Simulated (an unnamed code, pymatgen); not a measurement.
**Thermal motion in the pattern of AlZn2Cd**

Space group Cmcm (no. 63), a = 4.2018 Å, b = 9.6395 Å, c = 7.0202 Å.

```csv
site,atom,x,y,z
4c,Cd,1/2,0.4438,3/4
8f,Zn,0,0.3705,0.0645
4c,Al,0,0.2353,3/4
```

The structure is made up (other elements in a known structure type) and was relaxed with DFT (r2SCAN) in that symmetry; it need not be stable.

These are simulated lines (pymatgen; kinematic powder X-ray diffraction, neutral independent atoms without anomalous dispersion, Lorentz-polarisation factor of an unpolarised beam without monochromator).

Radiation: Cu Kα1 X-rays, λ = 1.54056 Å; lines of intensity 2 or more, those present in all columns. Columns: (0) no thermal factor; (1) isotropic B of 0.19 Å² (Cd), 0.23 Å² (Zn) and 0.27 Å² (Al); (2) isotropic B of 0.38 Å² (Cd), 0.46 Å² (Zn) and 0.54 Å² (Al); (3) larger B, to be found. The cell is held.

```
2θ (°)  hkl  s² (Å⁻²)  I (0)  I (1)  I (2)  I (3)
 18.39  020    0.0108   10.0   10.1   10.2   10.5
 25.35  002    0.0203    3.4    3.5    3.5    3.5
 26.37  111    0.0219   18.2   18.3   18.4   18.7
 31.50  022    0.0311    8.9    8.9    9.0    9.1
 34.54  112    0.0371  100.0  100.0  100.0  100.0
 35.13  130    0.0384   37.8   37.7   37.7   37.6
 37.28  040    0.0430    6.3    6.2    6.2    6.2
 37.46  131    0.0434   66.4   66.2   66.0   65.6
 39.50  041    0.0481   18.1   18.1   18.0   17.9
 42.93  023    0.0564   35.2   34.9   34.6   34.0
 43.02  200    0.0566   34.2   33.9   33.6   33.0
 45.31  113    0.0625   10.4   10.2   10.0    9.7
 45.62  042    0.0633   14.1   13.9   13.7   13.4
 52.07  004    0.0812    4.3    4.2    4.1    4.0
 52.16  150    0.0814    2.7    2.6    2.6    2.4
 54.29  222    0.0877    3.6    3.6    3.5    3.4
 54.62  043    0.0887    4.7    4.6    4.5    4.4
```

**Question.** What mean B follows from the first and last columns?

ln(I/I₀) falls as −2B s², with s = sin θ/λ. The slope over the lines that keep I > 1.5 is -1.70 Å², so B ≈ 0.85 Å². The last column used isotropic B of 0.76 Å² (Cd), 0.92 Å² (Zn) and 1.08 Å² (Al); the stronger scatterers weigh most. In terms of ⟨u²⟩ = B/8π², that is 0.0107 Å².

Wall times in the study that this comes from, which may hold more runs than are used here (AlZn2Cd), all on 4 threads of Arm Neoverse V1, shared host:

| program | run | level | atoms | k-mesh | cutoff | runs | wall time |
| --- | --- | --- | --- | --- | --- | --- | --- |
| pymatgen | X-ray powder pattern | – | – | – | – | 4 | 1.3 to 1.4 s each |
| unnamed code | cell relaxation | r2SCAN | 8 | 7×7×4 | 500 eV | 1 | 1.9 min |

[Logs are printed without paths, hosts, clocks, repeated set-up lines and the standing remarks that a program may print on its own settings, such as how far it seeks lower states.]

[A formula made up here can match a known compound.]
